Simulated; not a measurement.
# Gaps and forces of twisted h-SiC/h-AlN monolayer on bilayer, 27.80° (78 atoms) up the ladder of functionals, part 2 of 2

What does exact exchange change in twisted h-SiC/h-AlN monolayer on bilayer, 27.80° (78 atoms)?

Kohn-Sham DFT, PBE+D4, PAW (set soft_2), plane waves.

The cell: 26 Si, 26 C, 13 Al and 13 N. Sampling is at Γ alone, for a cell whose shortest periodic width is 10 Å.

So far. Step 9 (Functional PBEsol+D4): Forces differ from the reference by 19 meV/Å r.m.s., 5.7 % of their size; the gap by -0.033 eV. The program warns that the dispersion model switches parameters near this geometry, so part of the change in forces and pressure may be an artefact. Step 10 (Functional B3LYP+D4): Forces differ from the reference by 55 meV/Å r.m.s., 17 % of their size; the gap by +1.3 eV.

## Step 12: What the reference run shows (continued)

Electrostatic potential energy in the ca plane at fractional y = 0.049, with atoms of C and Si and N within 0.2 Å of it. With pseudopotentials it is smooth inside the atoms' cores, unlike the true potential.

Values in eV, 13 rows by 16 columns, each cell a mean:
```
  5   5   5   5   3  -1   4  -5  -5   5   0   2   6   6   6   6
  5   5   5   5   0  -6   4  -5  -5   5 -16 -11   6   6   6   6
  5   5   5   5   3   0   5  -7  -7   5  -6  -3   5   6   6   6
  5   5   5   5   3   1   5  -9  -8   4 -11  -8   4   6   6   6
  5   5   5   5  -9 -21   2   3   3   5  -4  -2   5   6   6   6
  5   5   5   4 -11 -24   1   3   3   5   0   2   6   6   6   6
  5   5   5   5   2  -3   4  -5  -5   3  -9  -7   4   6   6   6
  6   5   5   5   0  -8   3  -7  -7   2 -10  -8   4   6   6   6
  6   5   5   5  -9 -24   2   2   3   5   1   2   5   6   6   6
  6   5   5   5  -1 -11   3  -5  -5   4   3   3   5   6   6   6
  6   5   5   6  -5 -23   3 -22 -22   3  -1   0   5   6   6   6
  5   5   5   5   2  -6   4 -10  -9   5   1   2   6   6   6   6
  5   5   5   5   3   2   5  -8  -8   5   3   4   5   6   6   6
```
Columns run along c (18.6 Å; values clipped at the 3rd and 97th percentile), rows up along a (11.2 Å). Atoms in or near the plane, at fractional coordinates: C at (0.32, 0.18), Si at (0.49, 0.18), N at (0.68, 0.87).

Mean Löwdin charges: Al +1.15, C -0.99, N -1.09, Si +1.10 e (they miss 1.1 % of the electrons, so they add up to more than the cell's charge). The potential slopes across the vacuum by 0.038 eV/Å: the slab bears a dipole, and with periodic images along the normal there is no flat vacuum level to read.

## Step 13: Structure statistics

Bonds and neighbours are counted at the geometry of the runs.

Normalised to the volume that the atoms fill. g(r), total and by pair (bins of 0.2 Å):

```csv
r (Å),total,C-C,C-Si,C-Al,C-N,Si-Si,Si-Al
1.70,2.50,0.00,7.55,0.00,0.00,0.00,0.00
1.90,1.96,0.00,5.85,0.00,0.00,0.00,0.00
2.10,0.00,0.00,0.00,0.00,0.00,0.00,0.00
2.30,0.00,0.00,0.00,0.00,0.00,0.00,0.00
2.50,0.00,0.00,0.00,0.00,0.00,0.00,0.00
2.70,0.00,0.00,0.00,0.00,0.00,0.00,0.00
2.90,0.00,0.00,0.00,0.00,0.00,0.00,0.00
3.10,3.10,8.88,0.60,0.00,0.00,8.89,0.00
3.30,0.02,0.00,0.11,0.00,0.00,0.00,0.00
3.50,0.89,0.00,1.91,0.55,0.55,0.00,0.55
3.70,1.80,3.23,3.05,0.50,0.51,3.22,0.51
3.90,0.25,0.00,0.00,0.67,0.67,0.00,0.67
4.10,0.25,0.00,0.00,0.47,0.41,0.00,0.54
4.30,0.29,0.00,0.00,0.72,0.84,0.00,0.66
4.50,0.66,0.00,2.17,0.44,0.38,0.00,0.43
4.70,1.64,0.64,4.18,0.30,0.30,0.49,0.30
4.90,0.68,1.24,0.57,0.69,0.69,1.39,0.70
5.10,0.15,0.00,0.00,0.25,0.25,0.00,0.25
5.30,0.82,2.04,0.00,0.36,0.36,2.08,0.36
5.50,0.57,0.94,0.00,0.62,0.66,0.91,0.66
5.70,0.95,2.64,1.32,0.04,0.00,2.64,0.00
5.90,0.23,0.00,0.00,0.58,0.58,0.00,0.58
6.10,0.13,0.00,0.00,0.30,0.33,0.03,0.27
6.30,1.15,2.23,1.10,0.31,0.28,2.21,0.34
6.50,0.85,0.00,2.06,0.42,0.39,0.00,0.42
6.70,0.29,0.00,0.00,0.67,0.84,0.00,0.74
6.90,0.40,0.00,0.47,0.61,0.51,0.00,0.62
7.10,0.51,0.06,1.02,0.53,0.40,0.02,0.35
```

Bonds by pair of elements; cutoffs follow the first minimum of g(r), held within bounds set by covalent radii, and pairs that aren't listed don't count as bonded:

```csv
pair A-B,cutoff (Å),bonds,mean length (Å),spread (Å),shortest (Å),B about A,A about B
C-Si,2.23,78,1.80,0.013,1.77,3,3
Al-N,2.25,39,1.80,0.015,1.77,3,3
```

How many atoms have how many bonded neighbours:

```csv
element,mean,3
Al,3,13
C,3,26
N,3,13
Si,3,26
```

By these cutoffs all Al atoms have 3, all C atoms have 3, all N atoms have 3 and all Si atoms have 3 bonded neighbours.

Local excerpt of 11 atoms (numbers count through the whole input) about C8, which bears the longest force; x, y, z are measured from there.

```csv
atom,x,y,z,distance (Å),bonds,Löwdin charge (e),Fx,Fy,Fz (eV/Å)
C8,0.00,0.00,0.00,0.00,3,-0.98,1.04,-0.40,0.02
Si7,-1.27,1.23,0.03,1.77,3,1.11,-0.37,0.65,0.08
Si5,-0.41,-1.76,0.02,1.80,3,1.10,-0.29,-0.06,0.10
Si13,1.76,0.49,0.01,1.83,3,1.11,-0.57,-0.09,0.23
C2,-3.01,0.73,0.03,3.10,3,-0.99,0.25,-0.08,-0.01
C10,-0.83,2.99,0.02,3.11,3,-0.98,0.06,-0.41,0.01
C26,-2.14,-2.26,0.01,3.11,3,-0.98,0.31,-0.19,0.00
C16,2.18,2.23,0.03,3.12,3,-1.00,0.32,-0.18,-0.11
C6,0.89,-3.01,0.01,3.14,3,-0.99,0.23,0.44,0.00
C14,3.07,-0.74,0.03,3.16,3,-0.99,-0.56,-0.38,-0.12
Si31,0.02,0.00,3.21,3.21,3,1.08,0.47,-0.54,-0.30
```

The column of bonds counts only the pairs C-Si within 2.23 Å, Al-N within 2.25 Å; other neighbours, such as metal atoms beside each other in a compound, aren't counted, and periodic images can show an atom twice.

## Step 14: Outcome

| Quantity | Value |
| --- | --- |
| free energy per atom | -449.4848 eV/atom |
| r.m.s. force component | 0.3323 eV/Å |
| gap (highest filled to lowest empty level) | 2.078 eV |
| wall time of the 7 DFT runs | 14 min |

In order of size, the gap is 2.04 eV (LDA), 2.05 eV (PBEsol), 2.08 eV (PBE), 2.35 eV (r2SCAN), 2.92 eV (HSE06), 3.39 eV (B3LYP) and 3.65 eV (PBE0). The change to functional LDA (no dispersion) moves the forces by 34 meV/Å r.m.s. (10 %). Left aside here: functional HSE06+D4 (16 meV/Å), functional r2SCAN+D4 (500 eV) (45 meV/Å), functional PBE0+D4 (16 meV/Å), functional PBEsol+D4 (19 meV/Å) and functional B3LYP+D4 (55 meV/Å).

The highest filled and lowest empty levels differ by 2.08 eV at Γ alone; the mesh holds the band edges only if they fold onto it, so the gap at this level can be narrower or closed, while semilocal functionals tend to narrow gaps against experiment. Counting bonds as in the table, all Al atoms have 3, all C atoms have 3, all N atoms have 3 and all Si atoms have 3 bonded neighbours.

What to keep in mind: The geometry was built by rule, was displaced at random and isn't relaxed at this level: its force components are 0.33 eV/Å r.m.s. The program warns that the dispersion model switches its C6 values near this geometry, which can put artefacts into forces and pressure. The slab bears a dipole and has periodic images along its normal, so a spurious field crosses the vacuum.

Wall times in the study that this comes from, which may hold more runs than are used here (SCF and DOS, AlSi2C2N, 78 atoms, k-mesh 1×1×1), all on 4 threads of Arm Neoverse V1, shared host:

| level | cutoff | wall time |
| --- | --- | --- |
| PBE+D4 | 420 eV | 25 s |
| HSE06+D4 | 420 eV | 4 min |
| r2SCAN+D4 | 500 eV | 68 s |
| LDA | 420 eV | 20 s |
| PBE0+D4 | 420 eV | 4 min |
| PBEsol+D4 | 420 eV | 22 s |
| B3LYP+D4 | 420 eV | 4 min |

[Logs are printed without paths, hosts, clocks, repeated set-up lines and the standing remarks that a program may print on its own settings, such as how far it seeks lower states.]

[Hosts, paths, dates, database ids (printed as entryN), source tags and the programs' standing remarks are cut or masked in the printed files.]
